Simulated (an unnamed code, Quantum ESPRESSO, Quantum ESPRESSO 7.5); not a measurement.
# Conductance against width: vacuum gaps between two Mo(110) faces

How fast does transmission decay with width? The series: vacuum gaps between two Mo(110) faces.

Main program and level: Quantum ESPRESSO 7.5; plane-wave DFT, PBE, PseudoDojo norm-conserving pseudopotentials (cross-check by the unnamed code with PAW datasets).

**1. Starting point**

The cell holds 16 atoms: 16 Mo. Cell: a = 3.160 Å, b = 2.737 Å, c = 36.517 Å, α = 90.0°, β = 90.0°, γ = 54.7°. It derives from Mo. Regions: left lead, 8 atoms (8 Mo); right lead, 8 atoms (8 Mo). The structure is stacked along c, and the current runs across the ab planes.

As a file:

```cif
data_structure
_symmetry_space_group_name_H-M 'P 1'
_symmetry_Int_Tables_number 1
_cell_length_a 3.1600
_cell_length_b 2.7366
_cell_length_c 36.5169
_cell_angle_alpha 90.000
_cell_angle_beta 90.000
_cell_angle_gamma 54.736
_cell_volume 257.84
loop_
_atom_site_label
_atom_site_type_symbol
_atom_site_fract_x
_atom_site_fract_y
_atom_site_fract_z
_atom_site_occupancy
Mo1 Mo 0.00000 0.00000 0.00000 1
Mo2 Mo 0.50000 0.00000 0.06119 1
Mo3 Mo 0.00000 0.00000 0.12238 1
Mo4 Mo 0.50000 0.00000 0.18357 1
Mo5 Mo 0.00000 0.00000 0.24476 1
Mo6 Mo 0.50000 0.00000 0.30595 1
Mo7 Mo 0.00000 0.00000 0.36714 1
Mo8 Mo 0.50000 0.00000 0.42833 1
Mo9 Mo 0.00000 0.00000 0.51048 1
Mo10 Mo 0.50000 0.00000 0.57167 1
Mo11 Mo 0.00000 0.00000 0.63286 1
Mo12 Mo 0.50000 0.00000 0.69405 1
Mo13 Mo 0.00000 0.00000 0.75524 1
Mo14 Mo 0.50000 0.00000 0.81643 1
Mo15 Mo 0.00000 0.00000 0.87762 1
Mo16 Mo 0.50000 0.00000 0.93881 1
```

**2. Self-consistent run, 3 Å**

One periodic cell holds a stretch of lead, the junction and more lead; the atoms stay as built.

The input, j0.scf.in:

```
&control
  prefix = 'j0.scf'
  outdir = './out'
  pseudo_dir = './pseudo'
  calculation = 'scf'
  tprnfor = .true.
/
&system
  ibrav = 0
  nat = 16
  ntyp = 1
  ecutwfc = 72
  ecutrho = 288
  occupations = 'smearing'
  smearing = 'mv'
  degauss = 0.01
/
&electrons
  conv_thr = 1e-07
  mixing_beta = 0.25
  electron_maxstep = 120
  mixing_mode = 'local-TF'
/
ATOMIC_SPECIES
  Mo  95.9500  Mo.dojo-sr-pbe-0.4.1-standard.upf
CELL_PARAMETERS angstrom
  3.16000000000000 0.00000000000000 0.00000000000000
  1.58000000000000 2.23445742854949 0.00000000000000
  0.00000000000000 0.00000000000000 36.51686142824235
ATOMIC_POSITIONS crystal
  Mo  0.000000000000 0.000000000000 0.000000000000
  Mo  0.500000000000 0.000000000000 0.061189744714
  Mo  0.000000000000 0.000000000000 0.122379489428
  Mo  0.500000000000 0.000000000000 0.183569234142
  Mo  0.000000000000 0.000000000000 0.244758978856
  Mo  0.500000000000 0.000000000000 0.305948723570
  Mo  0.000000000000 0.000000000000 0.367138468284
  Mo  0.500000000000 0.000000000000 0.428328212998
  Mo  0.000000000000 0.000000000000 0.510482042288
  Mo  0.500000000000 0.000000000000 0.571671787002
  Mo  0.000000000000 0.000000000000 0.632861531716
  Mo  0.500000000000 0.000000000000 0.694051276430
  Mo  0.000000000000 0.000000000000 0.755241021144
  Mo  0.500000000000 0.000000000000 0.816430765858
  Mo  0.000000000000 0.000000000000 0.877620510572
  Mo  0.500000000000 0.000000000000 0.938810255286
K_POINTS automatic
  9 11 1 0 0 0
```

Started as:

```
$ OMP_NUM_THREADS=1 mpirun -n 8 pw.x -nk 4 -in j0.scf.in > j0.scf.out
```

Log:

```text
Program PWSCF v.7.5 starts
[citation notice left out]

     Parallel version (MPI & OpenMP), running on       8 processor cores
     Number of MPI processes:                 8
     Threads/MPI process:                     1

     MPI processes distributed on     1 nodes
[...]
Current dimensions of program PWSCF are:
     Max number of different atomic species (ntypx) = 10
     Max number of k-points (npk) =  40000
     Max angular momentum in pseudopotentials (lmaxx) =  4
     Message from routine setup:
     using ibrav=0 with symmetry is DISCOURAGED, use correct ibrav instead

     K-points division:     npool     =       4
     R & G space division:  proc/nbgrp/npool/nimage =       2
     Subspace diagonalization in iterative solution of the eigenvalue problem:
     a serial algorithm will be used

     Parallelization info
     --------------------
     sticks:   dense  smooth     PW     G-vecs:    dense   smooth      PW
     Min         285     285     90                71631    71631   12904
     Max         286     286     91                71656    71656   12911
     Sum         571     571    181               143287   143287   25815

     Using Slab Decomposition

     bravais-lattice index     =            0
     lattice parameter (alat)  =       5.9715  a.u.
     unit-cell volume          =    1739.9999 (a.u.)^3
     number of atoms/cell      =           16
     number of atomic types    =            1
     number of electrons       =       224.00
     number of Kohn-Sham states=          134
     kinetic-energy cutoff     =      72.0000  Ry
     charge density cutoff     =     288.0000  Ry
     scf convergence threshold =      1.0E-07
     mixing beta               =       0.2500
     number of iterations used =            8  local-TF  mixing
     Exchange-correlation= PBE
                           (   1   4   3   4   0   0   0)

     celldm(1)=   5.971535  celldm(2)=   0.000000  celldm(3)=   0.000000
     celldm(4)=   0.000000  celldm(5)=   0.000000  celldm(6)=   0.000000

     crystal axes: (cart. coord. in units of alat)
               a(1) = (   1.000000   0.000000   0.000000 )
               a(2) = (   0.500000   0.707107   0.000000 )
               a(3) = (   0.000000   0.000000  11.555969 )

     reciprocal axes: (cart. coord. in units 2 pi/alat)
               b(1) = (  1.000000 -0.707107  0.000000 )
               b(2) = (  0.000000  1.414214  0.000000 )
               b(3) = (  0.000000  0.000000  0.086535 )

     PseudoPot. # 1 for Mo read from file:
     ./pseudo/Mo.dojo-sr-pbe-0.4.1-standard.upf
     Pseudo is Norm-conserving + core correction, Zval = 14.0
     Generated using ONCVPSP code by D. R. Hamann
     Using radial grid of 1640 points,  6 beta functions with:
                l(1) =   0
                l(2) =   0
                l(3) =   1
                l(4) =   1
                l(5) =   2
                l(6) =   2

     atomic species   valence    mass     pseudopotential
     Mo               14.00    95.95000     Mo( 1.00)

      4 Sym. Ops. (no inversion) found

   Cartesian axes

     site n.     atom                  positions (alat units)
         1        Mo     tau(   1) = (   0.0000000   0.0000000   0.0000000  )
         2        Mo     tau(   2) = (   0.5000000   0.0000000   0.7071068  )
         3        Mo     tau(   3) = (   0.0000000   0.0000000   1.4142136  )
         4        Mo     tau(   4) = (   0.5000000   0.0000000   2.1213203  )
         5        Mo     tau(   5) = (   0.0000000   0.0000000   2.8284271  )
         6        Mo     tau(   6) = (   0.5000000   0.0000000   3.5355339  )
         7        Mo     tau(   7) = (   0.0000000   0.0000000   4.2426407  )
         8        Mo     tau(   8) = (   0.5000000   0.0000000   4.9497475  )
         9        Mo     tau(   9) = (   0.0000000   0.0000000   5.8991146  )
        10        Mo     tau(  10) = (   0.5000000   0.0000000   6.6062213  )
        11        Mo     tau(  11) = (   0.0000000   0.0000000   7.3133281  )
        12        Mo     tau(  12) = (   0.5000000   0.0000000   8.0204349  )
        13        Mo     tau(  13) = (   0.0000000   0.0000000   8.7275417  )
        14        Mo     tau(  14) = (   0.5000000   0.0000000   9.4346485  )
        15        Mo     tau(  15) = (   0.0000000   0.0000000  10.1417552  )
        16        Mo     tau(  16) = (   0.5000000   0.0000000  10.8488620  )

     number of k points=    50  Marzari-Vanderbilt smearing, width (Ry)=  0.0100
                       cart. coord. in units 2pi/alat
        k(    1) = (   0.0000000   0.0000000   0.0000000), wk =   0.0202020
        k(    2) = (   0.0000000   0.1285649   0.0000000), wk =   0.0404040
        k(    3) = (   0.0000000   0.2571297   0.0000000), wk =   0.0404040
        k(    4) = (   0.0000000   0.3856946   0.0000000), wk =   0.0404040
        k(    5) = (   0.0000000   0.5142595   0.0000000), wk =   0.0404040
        k(    6) = (   0.0000000   0.6428243   0.0000000), wk =   0.0404040
        k(    7) = (   0.1111111  -0.0785674   0.0000000), wk =   0.0404040
        k(    8) = (   0.1111111   0.0499974   0.0000000), wk =   0.0404040
        k(    9) = (   0.1111111   0.1785623   0.0000000), wk =   0.0404040
        k(   10) = (   0.1111111   0.3071272   0.0000000), wk =   0.0404040
[...]
k(   50) = (   0.4444444  -0.4428345   0.0000000), wk =   0.0404040

     Dense  grid:   143287 G-vectors     FFT dimensions: (  36,  27, 375)

     Estimated max dynamical RAM per process >     417.33 MB

     Estimated total dynamical RAM >       3.16 GB

     Initial potential from superposition of free atoms

     starting charge     223.9771, renormalised to     224.0000
     Starting wfcs are  160 randomized atomic wfcs

     total cpu time spent up to now is       29.3 secs

     per-process dynamical memory:   338.7 Mb

     Self-consistent Calculation

     iteration #  1     ecut=    72.00 Ry     beta= 0.25
     Davidson diagonalization with overlap
     ethr =  1.00E-02,  avg # of iterations =  2.9

     total cpu time spent up to now is      106.0 secs

     total energy              =   -2249.22319290 Ry
     estimated scf accuracy    <       3.01374649 Ry

     iteration #  2     ecut=    72.00 Ry     beta= 0.25
[...]
total energy              =   -2248.71720606 Ry
     estimated scf accuracy    <       1.83665141 Ry

     iteration #  3     ecut=    72.00 Ry     beta= 0.25
[...]
total energy              =   -2248.82291324 Ry
[...]
18.4489  18.5956  18.8053  18.9366  18.9824  18.9981  19.1017  19.1054
    19.1099  19.1176  19.1854  19.2003  19.2004  19.2246  19.2369  19.2398
    19.2585  19.3043  19.4278  19.4760  19.5864  19.5964  19.5991  19.6628
    19.7748  20.0333  20.0797  20.1541  20.3591  20.4757  20.8059  20.8103
    20.8198  20.9045  20.9574  21.1101  21.1233  21.3007  21.3818  21.4211
    21.5556  21.5751  21.7026  21.7191  21.7321  21.7745

          k = 0.0000 0.2571 0.0000 ( 17831 PWs)   bands (ev):

   -40.6078 -40.6052 -40.5945 -40.5802 -40.5653 -40.5479 -40.5292 -40.5032
   -40.4846 -40.4646 -40.4444 -40.4234 -40.4103 -40.3973 -40.3861 -40.3762
   -15.1958 -15.1673 -15.1219 -15.0516 -14.9830 -14.8835 -14.8055 -14.6846
   -14.6034 -14.5430 -14.5352 -14.5158 -14.5022 -14.4871 -14.4542 -14.4460
   -14.4172 -14.4077 -14.3930 -14.3836 -14.3797 -14.3783 -14.3493 -14.3316
   -14.3280 -14.2903 -14.2775 -14.2771 -14.2739 -14.2738 -14.2675 -14.2630
   -14.2583 -14.2573 -14.2540 -14.2483 -14.2289 -14.2125 -14.1724 -14.1687
   -14.1479 -14.1246 -14.1134 -14.1092 -14.0940 -14.0501 -14.0106 -13.9790
    14.7153  14.8318  14.9582  15.2513  15.4100  15.8403  15.9709  16.2022
    16.2698  16.3592  16.4192  16.4765  16.5163  16.6181  16.6994  16.8827
    18.0937  18.1674  18.1873  18.2561  18.3910  18.4100  18.4843  18.5194
    18.6171  18.6872  18.7205  18.7213  18.7390  18.7779  18.8661  18.8721
    18.9621  19.0684  19.0840  19.0881  19.1002  19.1371  19.1939  19.2054
    19.2157  19.2857  19.3316  19.3390  19.4201  19.4378  19.4713  19.4939
    19.6682  19.9330  19.9833  20.0313  20.2062  20.2356  20.3062  20.4237
    20.4584  20.4966  20.5083  20.5281  20.5746  20.5920  20.6956  20.7830
    20.8659  20.8734  20.9059  20.9112  20.9950  21.1935

          k = 0.0000 0.3857 0.0000 ( 17931 PWs)   bands (ev):

   -40.5374 -40.5353 -40.5252 -40.5122 -40.4987 -40.4831 -40.4659 -40.4420
   -40.4252 -40.4073 -40.3886 -40.3696 -40.3578 -40.3459 -40.3355 -40.3262
   -15.0803 -15.0564 -15.0176 -14.9601 -14.9049 -14.8343 -14.7888 -14.7661
   -14.7656 -14.7541 -14.7511 -14.7401 -14.7400 -14.7263 -14.7247 -14.6841
   -14.6758 -14.6558 -14.6259 -14.6226 -14.5917 -14.5907 -14.5529 -14.5364
   -14.5355 -14.5277 -14.5237 -14.5218 -14.5154 -14.5139 -14.4821 -14.4638
   -14.4289 -14.4209 -14.3768 -14.3408 -14.3396 -14.2976 -14.2720 -14.2678
   -14.2474 -14.2312 -14.2156 -14.1751 -14.1135 -14.0494 -14.0114 -13.9815
    15.5558  15.6690  15.8014  16.0718  16.2405  16.2554  16.3340  16.4522
    16.5894  16.6400  16.7235  16.8285  16.9688  16.9798  16.9925  17.0072
    17.0138  17.0448  17.0456  17.0834  17.1383  17.3604  17.4423  17.7969
    17.8981  18.0520  18.1660  18.3345  18.3595  18.3716  18.6098  18.7665
    18.8213  18.8762  19.0698  19.1350  19.2888  19.2921  19.5938  20.0378
    20.1277  20.1513  20.2325  20.2464  20.2499  20.3234  20.3405  20.3746
    20.4064  20.4361  20.4452  20.5227  20.5432  20.6355  20.6853  20.8820
    20.9820  21.0322  21.0594  21.1234  21.1466  21.1765  21.3402  21.4441
    21.7069  21.7180  21.7198  21.8012  21.8260  21.9028

          k = 0.0000 0.5143 0.0000 ( 17986 PWs)   bands (ev):

   -40.4721 -40.4704 -40.4607 -40.4490 -40.4369 -40.4229 -40.4072 -40.3852
   -40.3702 -40.3542 -40.3368 -40.3196 -40.3091 -40.2983 -40.2885 -40.2798
   -15.0994 -15.0959 -15.0825 -15.0631 -15.0415 -15.0162 -14.9891 -14.9723
   -14.9568 -14.9537 -14.9333 -14.9243 -14.9091 -14.8939 -14.8925 -14.8170
   -14.8108 -14.8020 -14.7998 -14.7814 -14.7550 -14.7532 -14.7505 -14.7477
   -14.7295 -14.7152 -14.6750 -14.6649 -14.6346 -14.6047 -14.5827 -14.5384
   -14.5046 -14.4924 -14.4540 -14.4316 -14.4104 -14.3838 -14.3581 -14.3413
   -14.3329 -14.3251 -14.2585 -14.1676 -14.1082 -14.0476 -14.0119 -13.9838
    15.6190  15.7256  15.7302  15.7859  15.8603  15.8728  15.9135  16.0143
    16.0185  16.1065  16.1449  16.1772  16.2832  16.3585  16.4064  16.5302
    16.5585  16.6455  16.7050  16.7509  16.8546  16.9054  16.9147  17.2950
    17.4734  17.5873  17.7078  17.8846  18.0686  18.1813  18.2196  18.4658
    18.9364  18.9665  19.0992  19.2875  19.8805  19.9204  19.9521  20.3043
    20.3805  20.7925  20.7974  20.9066  20.9321  21.0293  21.2537  21.2959
    21.3918  21.4054  21.4579  21.7669  21.9331  21.9568  21.9785  22.0886
    22.1276  22.1523  22.1654  22.3032  22.3337  22.5270  22.5512  22.5757
    22.6858  22.9138  22.9193  23.1455  23.1981  23.2220

          k = 0.0000 0.6428 0.0000 ( 17994 PWs)   bands (ev):

   -40.4329 -40.4314 -40.4220 -40.4111 -40.3998 -40.3869 -40.3719 -40.3512
   -40.3373 -40.3224 -40.3058 -40.2897 -40.2800 -40.2698 -40.2604 -40.2521
   -15.2943 -15.2886 -15.2724 -15.2475 -15.2198 -15.1861 -15.1515 -15.1078
   -15.0733 -15.0334 -15.0049 -14.9684 -14.9474 -14.9236 -14.9094 -14.8991
   -14.8900 -14.8848 -14.8757 -14.8756 -14.8548 -14.8419 -14.8233 -14.7874
   -14.7864 -14.7463 -14.7314 -14.7051 -14.6528 -14.6523 -14.6072 -14.5891
   -14.5601 -14.5210 -14.4891 -14.4765 -14.4493 -14.4229 -14.4172 -14.4057
   -14.3893 -14.3219 -14.2496 -14.1620 -14.1047 -14.0465 -14.0122 -13.9852
    15.3281  15.3460  15.4015  15.4158  15.4372  15.5101  15.5233  15.5758
    15.6361  15.6886  15.7907  15.8551  15.8876  15.9986  16.0357  16.0918
    16.1891  16.2768  16.3234  16.4475  16.4574  16.5122  16.6961  17.2644
    17.3309  17.4547  17.5339  17.6354  17.9416  18.2328  18.2708  18.5452
    18.7241  19.0862  19.4397  19.7067  19.7625  20.1682  20.7264  20.7636
    20.8887  20.9229  20.9959  21.0230  21.0286  21.2640  21.4207  21.4589
    21.6900  21.7247  21.8215  21.9766  22.0508  22.3342  22.3536  22.5490
    22.7213  22.7470  22.8518  23.5719  23.6008  23.7052  23.8437  23.8984
    23.9464  24.2121  24.2145  24.2500  24.3719  24.3949

[...]
the Fermi energy is    20.5703 ev

!    total energy              =   -2248.82843261 Ry
     estimated scf accuracy    <       0.00000004 Ry
     smearing contrib. (-TS)   =       0.00075470 Ry
     internal energy E=F+TS    =   -2248.82918731 Ry

     The total energy is F=E-TS. E is the sum of the following terms:
     one-electron contribution =    -436.85653503 Ry
     hartree contribution      =     353.27124268 Ry
     xc contribution           =    -329.67177765 Ry
     ewald contribution        =   -1835.57211731 Ry

     convergence has been achieved in  14 iterations

     Forces acting on atoms (cartesian axes, Ry/au):

     atom    1 type  1   force =     0.00000000    0.00000000   -0.00029234
     atom    2 type  1   force =     0.00000000    0.00000000    0.00002679
     atom    3 type  1   force =     0.00000000    0.00000000    0.00001955
     atom    4 type  1   force =     0.00000000    0.00000000   -0.00047488
     atom    5 type  1   force =     0.00000000    0.00000000    0.00002703
     atom    6 type  1   force =     0.00000000    0.00000000    0.00266023
     atom    7 type  1   force =     0.00000000    0.00000000    0.00990081
     atom    8 type  1   force =     0.00000000    0.00000000    0.05099989
     atom    9 type  1   force =     0.00000000    0.00000000   -0.05099944
     atom   10 type  1   force =     0.00000000    0.00000000   -0.00990050
     atom   11 type  1   force =     0.00000000    0.00000000   -0.00266023
     atom   12 type  1   force =     0.00000000    0.00000000   -0.00002691
     atom   13 type  1   force =     0.00000000    0.00000000    0.00047463
     atom   14 type  1   force =     0.00000000    0.00000000   -0.00001994
     atom   15 type  1   force =     0.00000000    0.00000000   -0.00002678
     atom   16 type  1   force =     0.00000000    0.00000000    0.00029210

     Total force =     0.073571     Total SCF correction =     0.001802

[...]
=------------------------------------------------------------------------------=
   JOB DONE.
=------------------------------------------------------------------------------=
```

Run time: 19 min. Hardware: 8 MPI ranks of Arm Neoverse N1, shared host; peak memory 3.7 GiB; 2.6 h of CPU time.

Read from the output:

```
free energy  : -30596.8695 eV
Fermi energy : 20.57 eV
```

The run needed 14 iterations to bring the estimated error under 1e-07 Ry; the largest force on any atom, held or free, is 1.31 eV/Å.

(Continued in part 2 of 6.)

[Logs are printed without paths, hosts, clocks, repeated set-up lines and the standing remarks that a program may print on its own settings, such as how far it seeks lower states.]

[Hosts, paths, dates, database ids (printed as entryN), source tags and the programs' standing remarks are cut or masked in the printed files.]

[Maps of the electrostatic potential energy from the unnamed code leave out the sawtooth potential of an applied field or a dipole correction, so their vacuum need not be flat; planar profiles and work functions include it.]
